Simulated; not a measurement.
# Structural relaxation of random alloy of the zinc-blende GaP-GaAs line, x = 0.375 (64 atoms), part 2 of 3

How does random alloy of the zinc-blende GaP-GaAs line, x = 0.375 (64 atoms) relax, and what do bonds, charges and levels look like afterwards?

Kohn-Sham DFT, PBE, PAW (set soft_2), plane waves.

The cell: 32 Ga, 20 P and 12 As. The host structure and its lattice constant were typed by rule, without a check against the phase diagram. Only the Γ point is sampled in the main run, in a cell whose shortest periodic width is 11 Å.

So far. Step 3 (Cell and atoms relaxed): The relaxation changed the energy by -15.7 meV/atom, and atoms moved by 0.059 Å r.m.s., 0.11 Å at most.

## Step 5: Single point at the relaxed geometry

The electronic structure is read at the final geometry, in a run of its own.

Contents of input.yaml:

```yaml
crystal:
  lattice:
    - [11.20033, -0.00085, 0.00049]
    - [-0.00085, 11.20021, 0.00036]
    - [0.00049, 0.00036, 11.20006]
  atoms:
    - { symbol: Ga, position: [0.00247, 0.99669, 0.00302] }
    - { symbol: P, position: [0.12392, 0.12522, 0.12398] }
    - { symbol: Ga, position: [0.99894, 0.25017, 0.24337] }
    - { symbol: As, position: [0.12495, 0.37529, 0.37518] }
    [... 54 atom lines left out ...]
    - { symbol: Ga, position: [0.49957, 0.74939, 0.74342] }
    - { symbol: As, position: [0.62707, 0.87306, 0.87515] }
    - { symbol: Ga, position: [0.74709, 0.50466, 0.75419] }
    - { symbol: P, position: [0.87516, 0.62518, 0.87511] }
    - { symbol: Ga, position: [0.75076, 0.74952, 0.49997] }
    - { symbol: P, position: [0.87709, 0.87205, 0.62412] }
kpoints:
  mp_grid: { grid: [1, 1, 1] }
hamiltonian:
  xc: pbe
scf:
  occupations: { method: fermi_dirac, width: 0.025 }
output:
  forces: true
  stress: true
  populations: true
  dos:
    method: { smearing: { sigma: 0.08 } }
    de: 0.05
    projected: { site_lists: { As: [As], Ga: [Ga], P: [P] } }
  eigenvalues: true
  write_density: true
  write_potential: true
  volumetric_format: npy
```

Run with:

```sh
$ dft run input.yaml --threads 4 --pin off --max-ram 8192MiB --backend cpu --events-out ev --progress --plain --runs-dir out
```

Numbers of over 12 decimals in the logs are rounded to 6 here.

The program printed:

```text
[...]
Crystal: 64 atoms, lattice volume = 1405.003 Å³
Basis set: ecut = 420 eV, 27609 PW (Γ), exchange–correlation on 150×150×150 points (8 copies of the dense FFT grid, shifted against one another)
Bands: 418, of which v1, the nominal top of the filled ones, is band 348 counted from 1 (347 counted from 0)
Symmetry: 1 space group operations
[...]
k-points: 1
[...]
SCF iter   1: F=—  HF=-194463.796479 eV  |F-HF|=—  |Δ(HF+E_count)|=         —  Δρ=1.79e-3  dr2=3.15e-2  ethr=1.77e-3  ⟨swp⟩=7.0  Hψ=1556  notcnv=0  defer=24
[...]
SCF iter   8: F=-194463.740890 eV  HF=-194463.740890 eV  |F-HF|=2.23e-8  |Δ(HF+E_count)|=   9.73e-7  Δρ=1.47e-6  dr2=8.21e-8  ethr=1.44e-11  ⟨swp⟩=17.0  Hψ=3364  notcnv=0
SCF 1 converged in 8 iterations: F = -194463.740890 eV  dr2 = 8.21e-8
[...]
SCF converged after 8 iterations
Free energy (F): -194463.740890 eV
[...]
Internal energy: -194463.740890 eV  (E = F + TS)
E sigma→0 (E₀):  -194463.740890 eV
Entropy (-TS):   -0.000000 eV (-0.000 meV/atom)
Fermi energy:    7.596621 eV
[...]
--- Forces (eV/Å), atoms counted from 1 ---
  atom   1  Ga     0.00024887    -0.00061337    -0.00069168
  atom   2  P      0.00056417    -0.00084423     0.00024641
  atom   3  Ga    -0.00070614     0.00087148     0.00016542
  atom   4  As    -0.00125959     0.00113593    -0.00051894
  atom   5  Ga     0.00022460     0.00040133    -0.00078937
  atom   6  As     0.00064248     0.00119434     0.00062814
  atom   7  Ga    -0.00055295    -0.00075120     0.00040510
  atom   8  P      0.00081491    -0.00064499    -0.00159498
  atom   9  Ga    -0.00032357     0.00037733     0.00081372
  atom  10  P      0.00089988     0.00054570    -0.00067503
  atom  11  Ga    -0.00043684    -0.00094256     0.00030139
  atom  12  P      0.00029164     0.00160100    -0.00006543
  atom  13  Ga    -0.00041785    -0.00078030     0.00003169
  atom  14  As    -0.00203988    -0.00025928    -0.00015836
[...]
atom  63  Ga     0.00031131     0.00075690    -0.00041204
  atom  64  P     -0.00007783     0.00104049    -0.00080804
  max |Σ_I F_I| component: 4.69e-6 eV/Å
--- Stress (GPa, compression-positive) ---
       -0.003627      -0.000026       0.000026
       -0.000026      -0.002882       0.001085
        0.000026       0.001085      -0.002904
  P = ⅓ Tr σ = -0.0031 GPa (-0.031 kbar)
--- Band table (eV) ---
[...]
--- Löwdin populations: 64 sites ---
  site symbol       q [e]
     0     Ga     12.9186
     1      P      5.0288
     2     Ga     12.9221
[...]
63      P      5.0305
  spilling = 0.002032 (of n_electrons = 696.000000)
```

Run time: 23 s. Hardware: 4 threads of Arm Neoverse V2, shared host; peak memory 1.9 GiB; 88 s of CPU time.

The run gave:

| Item | Value |
| --- | --- |
| free energy | -194463.7409 eV |
| free energy per atom | -3038.4960 eV/atom |
| SCF cycles | 8 |
| pressure | -0.003138 GPa |
| r.m.s. force component | 0.00077 eV/Å |
| longest force | 0.00294 eV/Å |
| Fermi energy | 7.597 eV |
| gap (highest filled to lowest empty level) | 0.9565 eV |
| spilling of the projection | 0.002032 |

Löwdin charges by element (they lack the spilled electrons, 0.022 e an atom on average):

| element | coordination | atoms | mean charge (e) | spread | least | most |
| --- | --- | --- | --- | --- | --- | --- |
| As | all | 12 | -0.0454 | 8.0e-4 | -0.0468 | -0.0441 |
| Ga | all | 32 | 0.0796 | 0.0025 | 0.0751 | 0.0831 |
| P | all | 20 | -0.0293 | 7.0e-4 | -0.0305 | -0.0284 |

Density of states as counts of states in windows of 1 eV (from the Fermi level), total and the larger projections:

| from (eV) | to (eV) | total | P p | Ga p | As p | Ga s | P s | As s |
| --- | --- | --- | --- | --- | --- | --- | --- | --- |
| -14 | -13 | 0.0 | 0.0 | 0.0 | 0.0 | 0.0 | 0.0 | 0.0 |
| -13 | -12 | 2.5 | 0.0 | 0.1 | 0.0 | 1.0 | 0.7 | 0.7 |
| -12 | -11 | 34.0 | 0.8 | 7.5 | 0.5 | 6.4 | 8.8 | 9.0 |
| -11 | -10 | 25.7 | 0.2 | 6.6 | 0.1 | 1.8 | 11.3 | 4.9 |
| -10 | -9 | 1.8 | 0.0 | 0.5 | 0.0 | 0.0 | 1.1 | 0.1 |
| -9 | -8 | 0.0 | 0.0 | 0.0 | 0.0 | 0.0 | 0.0 | 0.0 |
| -8 | -7 | 11.8 | 3.8 | 0.5 | 1.4 | 5.8 | 0.0 | 0.0 |
| -7 | -6 | 18.2 | 5.1 | 1.6 | 2.8 | 8.1 | 0.3 | 0.3 |
| -6 | -5 | 20.0 | 5.2 | 2.1 | 3.1 | 6.9 | 1.7 | 0.8 |
| -5 | -4 | 14.4 | 5.2 | 1.3 | 1.7 | 3.6 | 1.5 | 0.8 |
| -4 | -3 | 56.0 | 21.4 | 20.1 | 12.2 | 1.3 | 0.3 | 0.1 |
| -3 | -2 | 23.0 | 11.3 | 6.7 | 4.7 | 0.0 | 0.0 | 0.0 |
| -2 | -1 | 42.6 | 17.3 | 10.9 | 13.9 | 0.0 | 0.0 | 0.0 |
| -1 | 0 | 6.0 | 2.9 | 0.7 | 2.3 | 0.0 | 0.0 | 0.0 |
| 0 | 1 | 11.2 | 0.6 | 2.6 | 0.3 | 4.0 | 2.1 | 1.2 |
| 1 | 2 | 22.8 | 3.2 | 8.1 | 2.0 | 5.1 | 1.2 | 0.6 |
| 2 | 3 | 34.8 | 5.6 | 10.8 | 3.1 | 6.7 | 3.0 | 1.6 |
| 3 | 4 | 16.5 | 3.7 | 7.3 | 1.1 | 2.2 | 0.2 | 0.1 |

Between -26 and -14 eV lie 320 more states.

The stored curve holds about 576 of the 696 electrons; the rest, give or take the few that broadening carries across the Fermi level, lie in deeper levels below its range.

The levels nearest the highest filled one (over half full), pooled over k-points and spins:

```csv
level less the highest filled one (eV),occupation
-0.937,2
-0.931,2
-0.921,2
-0.0255,2
-0.0199,2
0,2
0.957,0
1.22,0
1.23,0
1.23,0
1.24,0
1.46,0
```

Valence density in the ac plane at fractional y = 0.123, with atoms of P and As within 0.2 Å of it. It is the smooth field of the valence electrons, not physical close to the nuclei.

Values in e/Å³, 13 rows by 16 columns, each cell a mean:
```
 0  0  0  0  0  1  1  0  0  0  0  0  0  1  1  0
 0  0  0  0  0  9 13  1  0  0  0  0  0  8 14  1
 0  0  0  0  0  1  1  0  0  0  0  0  0  1  1  0
 0  0  0  0  0  0  0  0  0  0  0  0  0  0  0  0
 0  1  0  0  0  0  0  0  0  7 12  1  0  0  0  0
 0  1  1  0  0  0  0  0  0  3  4  0  0  0  0  0
 0  0  0  0  0  0  0  0  0  0  0  0  0  0  0  0
 0  0  0  0  0  5  8  1  0  0  0  0  0  4  7  1
 0  0  0  0  0  5  8  1  0  0  0  0  0  5  9  1
 0  0  0  0  0  0  0  0  0  0  0  0  0  0  0  0
 0  1  1  0  0  0  0  0  0  1  1  0  0  0  0  0
 0  1  0  0  0  0  0  0  0  1  0  0  0  0  0  0
 0  0  0  0  0  0  0  0  0  0  0  0  0  0  0  0
```
Columns run along a (11.2 Å), rows up along c (11.2 Å). Atoms in or near the plane, at fractional coordinates: P at (0.12, 0.12), As at (0.38, 0.37), P at (0.13, 0.63), As at (0.37, 0.87), P at (0.63, 0.13), As at (0.88, 0.37), As at (0.62, 0.62), As at (0.88, 0.88).

Electrostatic potential energy in the ac plane at fractional y = 0.123, with atoms of P and As within 0.2 Å of it. With pseudopotentials it is smooth inside the atoms' cores, unlike the true potential.

Ten even steps from '_' (-33 eV) to '@' (11 eV), each cell a mean:
```
@@@@@@@@@@@@@@@@@@@@%%####%%@@@@@@@@@@@@@@@@@@@@@@@@%%####%%%%@@
@@@@@@@@@@@@@@@@@@%%****##++##@@@@@@@@@@@@@@@@@@@@%%****##****%%
@@@@@@@@@@@@@@@@@@****@@@@%%++%%@@@@@@@@@@@@@@@@@@##**@@@@%%++%%
@@@@@@@@@@@@@@@@@@##**%%@@##++%%@@@@@@@@@@@@@@@@@@##++%%@@##++%%
@@@@@@@@@@@@@@@@@@%%##******%%@@@@@@@@@@@@@@@@@@@@%%##******##@@
@@@@@@@@@@@@@@@@@@@@@@@@@@@@@@@@@@@@@@@@@@@@@@@@@@@@@@@@@@@@@@@@
@@@@%%%%##%%@@@@@@@@@@@@@@@@@@@@@@@@%%####%%@@@@@@@@@@@@@@@@@@@@
@@%%++::..--##@@@@@@@@@@@@@@@@@@@@%%++****++##@@@@@@@@@@@@@@@@@@
@@##..______==%%@@@@@@@@@@@@@@@@@@****@@@@%%++%%@@@@@@@@@@@@@@@@
@@##--______++%%@@@@@@@@@@@@@@@@@@##++%%@@##++%%@@@@@@@@@@@@@@@@
@@@@##++==**%%@@@@@@@@@@@@@@@@@@@@%%##**++**%%@@@@@@@@@@@@@@@@@@
@@@@@@@@@@@@@@@@@@@@@@@@@@@@@@@@@@@@@@@@%%@@@@@@@@@@@@@@@@@@@@@@
@@@@@@@@@@@@@@@@@@@@%%####%%@@@@@@@@@@@@@@@@@@@@@@@@%%%%##%%@@@@
@@@@@@@@@@@@@@@@@@%%******++**%%@@@@@@@@@@@@@@@@@@%%******++**@@
@@@@@@@@@@@@@@@@@@****@@@@%%++%%@@@@@@@@@@@@@@@@@@##**@@@@%%++%%
@@@@@@@@@@@@@@@@@@##++%%@@##++%%@@@@@@@@@@@@@@@@@@##++@@@@##++%%
@@@@@@@@@@@@@@@@@@%%##++++**%%@@@@@@@@@@@@@@@@@@@@%%##++++**##@@
@@@@@@@@@@@@@@@@@@@@@@@@%%@@@@@@@@@@@@@@@@@@@@@@@@@@@@%%%%@@@@@@
@@@@@@%%%%%%@@@@@@@@@@@@@@@@@@@@@@@@@@%%%%%%@@@@@@@@@@@@@@@@@@@@
@@%%++::..--##@@@@@@@@@@@@@@@@@@@@%%++::..--##@@@@@@@@@@@@@@@@@@
@@##..______==%%@@@@@@@@@@@@@@@@@@##..______--%%@@@@@@@@@@@@@@@@
@@##::______++%%@@@@@@@@@@@@@@@@@@%%--______++%%@@@@@@@@@@@@@@@@
@@%%##====**%%@@@@@@@@@@@@@@@@@@@@@@##++==**%%@@@@@@@@@@@@@@@@@@
@@@@@@@@@@@@@@@@@@@@@@@@@@@@@@@@@@@@@@@@@@@@@@@@@@@@@@@@@@@@@@@@
```
Columns run along a (11.2 Å; values clipped at the 3rd and 97th percentile), rows up along c (11.2 Å). Atoms in or near the plane, at fractional coordinates: P at (0.12, 0.12), As at (0.38, 0.37), P at (0.13, 0.63), As at (0.37, 0.87), P at (0.63, 0.13), As at (0.88, 0.37), As at (0.62, 0.62), As at (0.88, 0.88).

Mean Löwdin charges: As -0.05, Ga +0.08, P -0.03 e. Charges this small depend on the projection, at times even in sign.

A closer look about Ga55, picked at random: 8 atoms, nearest first, numbered in the order of the input, with positions taken from that point.

```csv
atom,x,y,z,distance (Å),bonds,Löwdin charge (e)
Ga55,0.00,0.00,0.00,0.00,4,0.08
P62,1.35,-1.35,-1.44,2.39,4,-0.03
P50,-1.41,-1.37,1.37,2.40,4,-0.03
P56,1.35,1.44,1.37,2.40,4,-0.03
As60,-1.43,1.42,-1.44,2.48,4,-0.05
Ga17,2.70,-2.79,-0.08,3.88,4,0.08
Ga61,-0.08,-2.70,-2.79,3.89,4,0.08
Ga53,-0.03,-2.74,2.77,3.90,4,0.08
```

The column of bonds counts only the pairs Ga-P within 2.83 Å, Ga-As within 2.88 Å; other neighbours, such as metal atoms beside each other in a compound, aren't counted, and periodic images can show an atom twice.

## Step 6: K-mesh 2×2×2

Large cells are often run on few k-points; this run checks whether the reference had enough.

input.yaml: that of step 5 with these lines changed.

```diff
@@ -8,3 +8,3 @@
 kpoints:
-  mp_grid: { grid: [1, 1, 1] }
+  mp_grid: { grid: [2, 2, 2] }
 hamiltonian:
@@ -22,4 +22 @@
   eigenvalues: true
-  write_density: true
-  write_potential: true
-  volumetric_format: npy
```

The program printed:

```text
[...]
Crystal: 64 atoms, lattice volume = 1405.003 Å³
Basis set: ecut = 420 eV, 27609 PW (Γ), exchange–correlation on 150×150×150 points (8 copies of the dense FFT grid, shifted against one another)
Bands: 418, of which v1, the nominal top of the filled ones, is band 348 counted from 1 (347 counted from 0)
Symmetry: 1 space group operations
[...]
k-points: 8
[...]
SCF iter   1: F=—  HF=-194469.037246 eV  |F-HF|=—  |Δ(HF+E_count)|=         —  Δρ=1.52e-3  dr2=5.38e-2  ethr=1.77e-3  ⟨swp⟩=7.0  Hψ=12507  notcnv=0  defer=222
[...]
SCF iter   7: F=—  HF=-194468.980691 eV  |F-HF|=—  |Δ(HF+E_count)|=   3.06e-7  Δρ=5.70e-6  dr2=4.68e-7  ethr=5.73e-10  ⟨swp⟩=3.0  Hψ=6135  notcnv=0  defer=468
SCF iter   8: F=-194468.980691 eV  HF=-194468.980691 eV  |F-HF|=3.82e-8  |Δ(HF+E_count)|=   7.93e-7  Δρ=1.84e-6  dr2=4.26e-8  ethr=1.44e-11  ⟨swp⟩=11.8  Hψ=17005  notcnv=0
SCF 1 converged in 8 iterations: F = -194468.980691 eV  dr2 = 4.26e-8
[...]
SCF converged after 8 iterations
Free energy (F): -194468.980691 eV
[...]
Internal energy: -194468.980691 eV  (E = F + TS)
E sigma→0 (E₀):  -194468.980691 eV
Fermi energy:    7.553398 eV
[...]
Σ components = -194468.980691   (vs F -194468.980691, Δ=0.00e0)
--- Forces (eV/Å), atoms counted from 1 ---
  atom   1  Ga     0.01505286    -0.01879759     0.01583866
  atom   2  P      0.00568117    -0.00090525     0.00012779
  atom   3  Ga    -0.00235992     0.00324081    -0.02982701
  atom   4  As    -0.00262306    -0.00318582     0.00216511
[...]
atom  64  P     -0.00567521     0.00870084    -0.00060617
  max |Σ_I F_I| component: 2.81e-6 eV/Å
--- Stress (GPa, compression-positive) ---
       -0.268851       0.001449      -0.000859
        0.001449      -0.268109       0.000091
       -0.000859       0.000091      -0.267512
  P = ⅓ Tr σ = -0.2682 GPa (-2.682 kbar)
--- Band table (eV; the first three rows and the last of 8) ---
[...]
--- Löwdin populations: 64 sites ---
  site symbol       q [e]
     0     Ga     12.9392
     1      P      5.0072
     2     Ga     12.9430
[...]
63      P      5.0090
  spilling = 0.002116 (of n_electrons = 696.000000)
```

Elapsed: 3.8 min, on 4 threads; peak memory 6.4 GiB.

The program notes that it cut back its work space to fit the memory limit.

Geometry and reference: those of the single point at the relaxed geometry.

Forces differ from those of the single point at the relaxed geometry by 11 meV/Å r.m.s.; the energy by -82 meV/atom, the pressure by -0.27 GPa and the gap by +0.014 eV. It took 3.8 min and 8 cycles; the reference's time can't be set against it, since the two runs asked for unlike analyses.

(Continued in part 3 of 3.)

[Logs are printed without paths, hosts, clocks, repeated set-up lines and the standing remarks that a program may print on its own settings, such as how far it seeks lower states.]

[Hosts, paths, dates, database ids (printed as entryN), source tags and the programs' standing remarks are cut or masked in the printed files.]
